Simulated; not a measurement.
**Supercells of twisted graphene double bilayer, 46.83° (152 atoms): plane waves and support functions**

How do plane waves and support functions scale when twisted graphene double bilayer, 46.83° (152 atoms) is repeated?

Method: Kohn-Sham DFT, PBE+D4, PAW (set soft_2), plane waves.

## Step 1: Starting point

The cell holds 152 atoms: 152 C. Cell: a = 10.723 Å, b = 10.723 Å, c = 24.180 Å, α = 90.0°, β = 90.0°, γ = 120.0°. It derives from C (graphene). Graphene (a = 2.46 Å) under graphene (a = 2.46 Å), double bilayer, commensurate cell of 19 unit cells a layer, twist 46.83 deg; facing planes 3.33, 3.52, 3.33 Å apart as built; 14 Å of vacuum; minimised with a classical potential. Regions: layer 1, 38 atoms (38 C); layer 2, 38 atoms (38 C); layer 3, 38 atoms (38 C); layer 4, 38 atoms (38 C). Vacuum lies along c.

Limits known from the start: Beside vacuum, support functions can miss their usual error bounds without a warning.

## Step 2: Plane waves, typed cell on a dense mesh

The typed cell on a k-mesh is the yardstick: it samples like Γ on the cell repeated as often as the mesh has points along each axis. Its own convergence isn't tested.

Contents of input.yaml:

```yaml
crystal:
  lattice:
    - [10.7229, 0.0, 0.0]
    - [-5.36145, 9.2863, 0.0]
    - [0.0, 0.0, 24.18]
  atoms:
    - { symbol: C, position: [0.17544, 0.77193, 0.29088] }
    - { symbol: C, position: [0.19298, 0.64912, 0.29085] }
    - { symbol: C, position: [0.2807, 0.03509, 0.29088] }
    - { symbol: C, position: [0.29825, 0.91228, 0.29084] }
    - { symbol: C, position: [0.12281, 0.14035, 0.29088] }
    - { symbol: C, position: [0.14035, 0.01754, 0.29084] }
    - { symbol: C, position: [0.22807, 0.40351, 0.29088] }
    - { symbol: C, position: [0.24561, 0.2807, 0.29084] }
    - { symbol: C, position: [0.33333, 0.66667, 0.29088] }
    - { symbol: C, position: [0.35088, 0.54386, 0.29085] }
    - { symbol: C, position: [0.4386, 0.92982, 0.29088] }
    - { symbol: C, position: [0.45614, 0.80702, 0.29085] }
    - { symbol: C, position: [0.38596, 0.29825, 0.29087] }
    - { symbol: C, position: [0.40351, 0.17544, 0.29083] }
    - { symbol: C, position: [0.49123, 0.5614, 0.29088] }
    - { symbol: C, position: [0.50877, 0.4386, 0.29083] }
    - { symbol: C, position: [0.59649, 0.82456, 0.29088] }
    - { symbol: C, position: [0.61404, 0.70175, 0.29084] }
    - { symbol: C, position: [0.70175, 0.08772, 0.29087] }
    - { symbol: C, position: [0.7193, 0.96491, 0.29084] }
    - { symbol: C, position: [0.54386, 0.19298, 0.29086] }
    - { symbol: C, position: [0.5614, 0.07018, 0.29083] }
    - { symbol: C, position: [0.64912, 0.45614, 0.29086] }
    - { symbol: C, position: [0.66667, 0.33333, 0.29082] }
    - { symbol: C, position: [0.75439, 0.7193, 0.29088] }
    - { symbol: C, position: [0.77193, 0.59649, 0.29083] }
    - { symbol: C, position: [0.85965, 0.98246, 0.29088] }
    - { symbol: C, position: [0.87719, 0.85965, 0.29084] }
    - { symbol: C, position: [0.80702, 0.35088, 0.29086] }
    - { symbol: C, position: [0.82456, 0.22807, 0.29083] }
    - { symbol: C, position: [0.91228, 0.61404, 0.29087] }
    - { symbol: C, position: [0.92982, 0.49123, 0.29083] }
    [... 114 atom lines left out ...]
    - { symbol: C, position: [0.92983, 0.43859, 0.70917] }
    - { symbol: C, position: [0.94737, 0.57894, 0.70913] }
    - { symbol: C, position: [0.77193, 0.17544, 0.70917] }
    - { symbol: C, position: [0.78947, 0.31579, 0.70914] }
    - { symbol: C, position: [0.82456, 0.59649, 0.70917] }
    - { symbol: C, position: [0.84211, 0.73684, 0.70912] }
kpoints:
  mp_grid: { grid: [3, 3, 1] }
hamiltonian:
  xc: pbe
  dispersion: d4
scf:
  occupations: { method: gaussian, width: 0.025 }
output:
  forces: true
  populations: true
  dos:
    method: { smearing: { sigma: 0.1 } }
    de: 0.1
    projected:
      site_lists:
        C: [C]
        layer_1: [0, 1, 2, 3, 4, 5, 6, 7, 8, 9, 10, 11, 12, 13, 14, 15, 16, 17, 18, 19, 20, 21, 22, 23, 24, 25, 26, 27, 28, 29, 30, 31, 32, 33, 34, 35, 36, 37]
        layer_2: [38, 39, 40, 41, 42, 43, 44, 45, 46, 47, 48, 49, 50, 51, 52, 53, 54, 55, 56, 57, 58, 59, 60, 61, 62, 63, 64, 65, 66, 67, 68, 69, 70, 71, 72, 73, 74, 75]
        layer_3: [76, 77, 78, 79, 80, 81, 82, 83, 84, 85, 86, 87, 88, 89, 90, 91, 92, 93, 94, 95, 96, 97, 98, 99, 100, 101, 102, 103, 104, 105, 106, 107, 108, 109, 110, 111, 112, 113]
        layer_4: [114, 115, 116, 117, 118, 119, 120, 121, 122, 123, 124, 125, 126, 127, 128, 129, 130, 131, 132, 133, 134, 135, 136, 137, 138, 139, 140, 141, 142, 143, 144, 145, 146, 147, 148, 149, 150, 151]
  eigenvalues: true
```

Launch:

```
$ dft run input.yaml --threads 5 --pin off --max-ram 81920MiB --backend cuda --events-out ev --progress --plain --runs-dir out
```

Numbers of over 12 decimals in the logs are rounded to 6 here.

What it wrote:

```text
Warning: the atoms were moved onto the symmetric positions of the space group found under crystal.symmetry.tolerance 1.0e-5 (fractional; no operation is sought that the atoms, as they stand in a round, miss by more than twice it, and no atom is moved by as much as it), and the run uses the moved positions. [...]
Engine: dft, x86_64-unknown-linux-gnu
Pseudopotentials: kind: paw
Pseudopotential: C, paw, valence charge 4, recommended cutoff 420 eV (normal), C.paw
[... 5 lines on functional and potentials left out ...]
device memory: the entry about to start is reckoned to put 25.9 GiB on a device that reports 78.0 GiB free
GPU FFT provider: cuFFT
GPU libraries: cuBLAS 13.8.2, cuFFT 12.4.0, cuSOLVER 12.3.4
Crystal: 152 atoms, lattice volume = 2407.749 Å³
Basis set: ecut = 420 eV, 46947 PW (Γ), exchange–correlation on 144×144×324 points (8 copies of the dense FFT grid, shifted against one another)
Bands: 456, of which v1, the nominal top of the filled ones, is band 304 counted from 1 (303 counted from 0)
Symmetry: 6 space group operations
Space group: P321 (ITA 150), of the structure as read, at distance tolerance 1.3e-4 Å
k-points: 3 of 9 (time reversal used)
[... 3 lines on functional and potentials left out ...]
Initial density: superposition of atomic densities (neutral atoms: chi_scale 0, normalization atom), corrected by the library's trained network
Initial wavefunctions: pseudopotential atomic-orbital guess
GPU buffer pool allocated for 839808 grid points (all kernels)
GPU transforms: local potential and band sums: pruned to the plane-wave sphere, on 72×72×162
Functional: x = pbe(κ = 0.804, μ = 0.219515), c = pbe(β = 0.066725)
SCF iter   1: F=—  HF=-38165.358749 eV  |F-HF|=—  |Δ(HF+E_count)|=         —  Δρ=2.59e-3  dr2=3.02e-1  ethr=1.77e-3  ⟨swp⟩=6.7  Hψ=6729  notcnv=0  defer=328
preconditioner: auto → LDOS  [insulator: Δε(μ)=0.045 eV  Ē_g=15.435 eV  σ=0.025 eV  W_gap=0.80  n_scr=412 (ndim 8)  ℏωp=18.7 eV  f_vac=0.442  D(μ)=17.90/eV (n_scr^D=50)  ε∞_Penn≈2.5  β→1.0]
SCF iter   2: F=—  HF=-38165.355834 eV  |F-HF|=—  |Δ(HF+E_count)|=   2.92e-3  Δρ=1.07e-3  dr2=1.48e-1  ethr=4.97e-5  ⟨swp⟩=2.3  Hψ=2457  notcnv=0  defer=431
SCF iter   3: F=—  HF=-38165.344502 eV  |F-HF|=—  |Δ(HF+E_count)|=   1.13e-2  Δρ=2.75e-4  dr2=8.47e-3  ethr=2.44e-5  ⟨swp⟩=2.0  Hψ=1415  notcnv=0  defer=431
SCF iter   4: F=—  HF=-38165.346699 eV  |F-HF|=—  |Δ(HF+E_count)|=   2.20e-3  Δρ=9.98e-5  dr2=2.42e-4  ethr=1.39e-6  ⟨swp⟩=2.0  Hψ=1664  notcnv=0  defer=431
SCF iter   5: F=—  HF=-38165.346756 eV  |F-HF|=—  |Δ(HF+E_count)|=   5.69e-5  Δρ=5.23e-5  dr2=8.99e-5  ethr=3.98e-8  ⟨swp⟩=2.0  Hψ=1851  notcnv=0  defer=431
SCF iter   6: F=—  HF=-38165.349731 eV  |F-HF|=—  |Δ(HF+E_count)|=   2.98e-3  Δρ=1.21e-5  dr2=6.91e-6  ethr=1.48e-8  ⟨swp⟩=2.0  Hψ=2238  notcnv=0  defer=431
SCF iter   7: F=—  HF=-38165.349737 eV  |F-HF|=—  |Δ(HF+E_count)|=   5.71e-6  Δρ=8.91e-6  dr2=3.20e-6  ethr=1.14e-9  ⟨swp⟩=2.0  Hψ=1577  notcnv=0  defer=431
SCF iter   8: F=—  HF=-38165.349737 eV  |F-HF|=—  |Δ(HF+E_count)|=   3.50e-7  Δρ=4.22e-6  dr2=1.18e-6  ethr=5.26e-10  ⟨swp⟩=2.0  Hψ=1569  notcnv=0  defer=431
SCF iter   9: F=—  HF=-38165.349738 eV  |F-HF|=—  |Δ(HF+E_count)|=   1.13e-6  Δρ=1.80e-6  dr2=2.15e-7  ethr=1.94e-10  ⟨swp⟩=2.0  Hψ=1275  notcnv=0  defer=431
SCF iter  10: F=-38165.349738 eV  HF=-38165.349738 eV  |F-HF|=6.66e-9  |Δ(HF+E_count)|=   2.55e-7  Δρ=5.54e-7  dr2=1.40e-8  ethr=1.64e-11  ⟨swp⟩=30.0  Hψ=12879  notcnv=0
SCF 1 converged in 10 iterations: F = -38165.349738 eV  dr2 = 1.40e-8
  greatest PAW one-centre occupation: 0.674 electrons in one spin orbital (limit 2), on the C atom at site 101 (counted from 0), in its partial waves of l = 0
SCF converged after 10 iterations
Free energy (F): -38165.349738 eV
Harris-Foulkes:  -38165.349738 eV  (|F-HF|=6.66e-9)
Internal energy: -38165.337299 eV  (E = F + TS)
E sigma→0 (E₀):  -38165.343518 eV
Entropy (-TS):   -0.012440 eV (-0.082 meV/atom)
Fermi energy:    2.004927 eV
--- Per-component energies (eV) ---
  E_band       = -4340.811941
  E_kinetic    = 13848.012392
  E_local      = -306203.159390  (includes V_loc(G=0)·N_el)
  E_nonlocal   = 4157.046128
  E_hartree    = 146969.592546
  E_xc         = -7304.414809
  E_vxc        = -9044.295824  (∫ρ·V_xc dr)
  E_paw        = -15103.146680  (= ΣΔE_a)
  E_vpaw       = -1037.622180  (= ΣTr[D̂ρ^β])
  E_aug_tail   = 0.001151  (compensation charges beyond the density's cutoff)
  E_ewald      = 125494.704942
  E_disp       = -23.973579  (pairwise vdW)
  E_smearing   = -0.012440  (= −TS)
  E_closure    = -0.000000  (closes the sum)
  Σ components = -38165.349738   (vs F -38165.349738, Δ=0.00e0)
--- Forces (eV/Å), atoms counted from 1 ---
  atom   1  C      0.00111655     0.00057577    -0.01658909
  atom   2  C     -0.00019432     0.00069941     0.03355762
  atom   3  C      0.00012807    -0.00049620    -0.01968560
  atom   4  C     -0.00041818    -0.00100636     0.03745609
  atom   5  C     -0.00104570    -0.00056727    -0.01821961
  atom   6  C      0.00056643    -0.00046786     0.03800751
  atom   7  C     -0.00105691     0.00067908    -0.01658909
  atom   8  C      0.00147401    -0.00015425     0.03657624
  atom   9  C      0.00000000    -0.00000000    -0.01349716
  atom  10  C     -0.00050855    -0.00051799     0.03355762
  atom  11  C     -0.00033981     0.00112026    -0.01795725
  atom  12  C      0.00070287    -0.00018142     0.03355762
  atom  13  C      0.00043718     0.00054846    -0.01760794
  atom  14  C      0.00122668     0.00091501     0.03732295
[...]
atom 151  C      0.00104806    -0.00014157    -0.03703757
  atom 152  C     -0.00033981    -0.00112026     0.01795725
  max |Σ_I F_I| component: 5.75e-17 eV/Å
--- Band table (eV) ---
  k-point 0: bands = ["-17.6551", "-17.5977", "-17.5077", "-17.4190", [... 440 levels ...], "10.4351", "10.5288", "10.5288", "10.5288", "10.5292", "10.5292", "10.5292", "10.6903", "10.6903", "10.6903", "10.6904", "10.6904"]
  k-point 1: bands = ["-17.5155", "-17.4586", "-17.3695", "-17.2814", [... 440 levels ...], "10.6558", "10.6560", "10.6720", "10.6723", "10.6936", "10.6948", "10.7191", "10.7265", "10.7326", "10.7536", "10.7632", "10.7637"]
  k-point 2: bands = ["-17.2377", "-17.2377", "-17.2351", "-17.1816", [... 440 levels ...], "10.4052", "10.4052", "10.4668", "10.4668", "10.4738", "10.4994", "10.4999", "10.4999", "10.5014", "10.5014", "10.5014", "10.5390"]
--- Löwdin populations: 152 sites ---
  site symbol       q [e]
     0      C      3.9618
     1      C      3.9593
     2      C      3.9618
[...]
151      C      3.9618
  spilling = 0.009200 (of n_electrons = 608.000000)
```

The job ended after 5.5 s (1 × NVIDIA H100 80GB HBM3 with 5 threads of AMD EPYC 7R13 (Zen 3), shared host; peak memory 2.5 GiB; 15 s of CPU time).

That memory is the host's; the program planned up to 25.9 GiB on the GPU.

The program notes that positions were snapped to a detected symmetry.

Read from the output:

| Quantity | Value |
| --- | --- |
| free energy | -38165.3497 eV |
| free energy per atom | -251.0878 eV/atom |
| SCF cycles | 10 |
| r.m.s. force component | 0.01813 eV/Å |
| longest force | 0.0574 eV/Å |
| Fermi energy | 2.005 eV |
| levels partly filled by over 2 per cent | 4 |
| spilling of the projection | 0.0092 |

The r.m.s. force component of 0.018 eV/Å sets the scale for the differences below.

## Step 3: Plane waves, 152 atoms

The typed cell is solved at Γ alone, the coarsest sampling of the series.

input.yaml, the sections that differ from step 2:

```yaml
kpoints:
  mp_grid: { grid: [1, 1, 1] }
output:
  forces: true
# crystal, hamiltonian, scf: as in step 2
```

The job ended after 2.5 s (1 × NVIDIA H100 80GB HBM3 with 5 threads; peak memory 1.2 GiB).

That memory is the host's; the program planned up to 5.5 GiB on the GPU.

It converged in 8 SCF cycles; the log is left out.

The energy lies 49.8 meV/atom below the dense-mesh reference.

## Step 4: Support functions, 152 atoms

The typed cell is solved at Γ alone, now in support functions.

This step: Kohn-Sham DFT, PBE+D4, PAW (set soft_2), localised support functions (medium).

Edit input.yaml of step 3 so:

```diff
@@ -14,2 +14,5 @@
   occupations: { method: gaussian, width: 0.025 }
+  eigensolver: { kind: { support_functions: { accuracy: medium } } }
+  mixing: { beta: 0.2 }
+  max_iter: 150
 output:
```

Elapsed: 5.9 s, on 1 × NVIDIA H100 80GB HBM3 with 5 threads; peak memory 1.2 GiB; 11 s of CPU time.

That memory is the host's; the program planned up to 4.3 GiB on the GPU.

The program notes that the band table was not solved further than the SCF left it and it switched symmetry off.

It converged in 19 SCF cycles; the log is left out.

The energy lies 53.7 meV/atom below the dense-mesh reference, and 3.9 meV/atom below plane waves of the same size, an offset between the two bases that leaves the sampling error alike.

## Step 5: Plane waves, 608 atoms

The cell is repeated and solved at Γ in plane waves, whose cost grows towards the cube of the size.

This step: Kohn-Sham DFT, PBE+D4, PAW (set soft_2), plane waves.

input.yaml, the sections that differ from step 4:

```yaml
crystal:
  lattice:
    - [10.7229, 0.0, 0.0]
    - [-5.36145, 9.2863, 0.0]
    - [0.0, 0.0, 24.18]
  atoms:
    [... the 152 atom lines of step 2 ...]
  supercell: [2, 2, 1]
scf:
  occupations: { method: gaussian, width: 0.025 }
# kpoints, hamiltonian, output: as in step 4
```

It took 20 s on 1 × NVIDIA H100 80GB HBM3 with 5 threads; peak memory 2.3 GiB.

That memory is the host's.

The program repeats the typed cell 2×2×1 times, 608 atoms in all; totals in the log are those of the whole repeated cell, and force differences are taken after averaging over the copies of each atom.

The program notes that it cut back its plan to fit the GPU's memory.

It converged in 9 SCF cycles; the log is left out.

The energy lies 2.73 meV/atom below the dense-mesh reference.

## Step 6: Support functions, 608 atoms

The repeated cell is solved at Γ in support functions.

This step: Kohn-Sham DFT, PBE+D4, PAW (set soft_2), localised support functions (medium).

Edit input.yaml of step 5 so:

```diff
@@ -15,2 +15,5 @@
   occupations: { method: gaussian, width: 0.025 }
+  eigensolver: { kind: { support_functions: { accuracy: medium } } }
+  mixing: { beta: 0.2 }
+  max_iter: 150
 output:
```

Elapsed: 21 s, on 1 × NVIDIA H100 80GB HBM3 with 5 threads; peak memory 2.4 GiB; 40 s of CPU time.

That memory is the host's; the program planned up to 12.2 GiB on the GPU.

The program repeats the typed cell 2×2×1 times, 608 atoms in all; totals in the log are those of the whole repeated cell, and force differences are taken after averaging over the copies of each atom.

Notices of the run: band edge not converged.

It converged in 15 SCF cycles; the log is left out.

The energy lies 6.62 meV/atom below the dense-mesh reference, and 3.9 meV/atom below plane waves of the same size, an offset between the two bases that leaves the sampling error alike.

## Step 7: Support functions, 1368 atoms

The repeated cell is solved at Γ in support functions.

Edit input.yaml of step 6 so:

```diff
@@ -7,3 +7,3 @@
     [... the 152 atom lines of step 2 ...]
-  supercell: [2, 2, 1]
+  supercell: [3, 3, 1]
 kpoints:
```

It took 53 s on 1 × NVIDIA H100 80GB HBM3 with 5 threads; peak memory 4.8 GiB.

That memory is the host's.

The program repeats the typed cell 3×3×1 times, 1368 atoms in all; totals in the log are those of the whole repeated cell, and force differences are taken after averaging over the copies of each atom.

Notices of the run: device admitted; vacuum switching off with vacuum.

It converged in 17 SCF cycles; the log is left out.

The energy lies 3.85 meV/atom below the dense-mesh reference.

(Part 1 of 2 ends here.)

[Logs are printed without paths, hosts, clocks, repeated set-up lines and the standing remarks that a program may print on its own settings, such as how far it seeks lower states.]

[Hosts, paths, dates, database ids (printed as entryN), source tags and the programs' standing remarks are cut or masked in the printed files.]
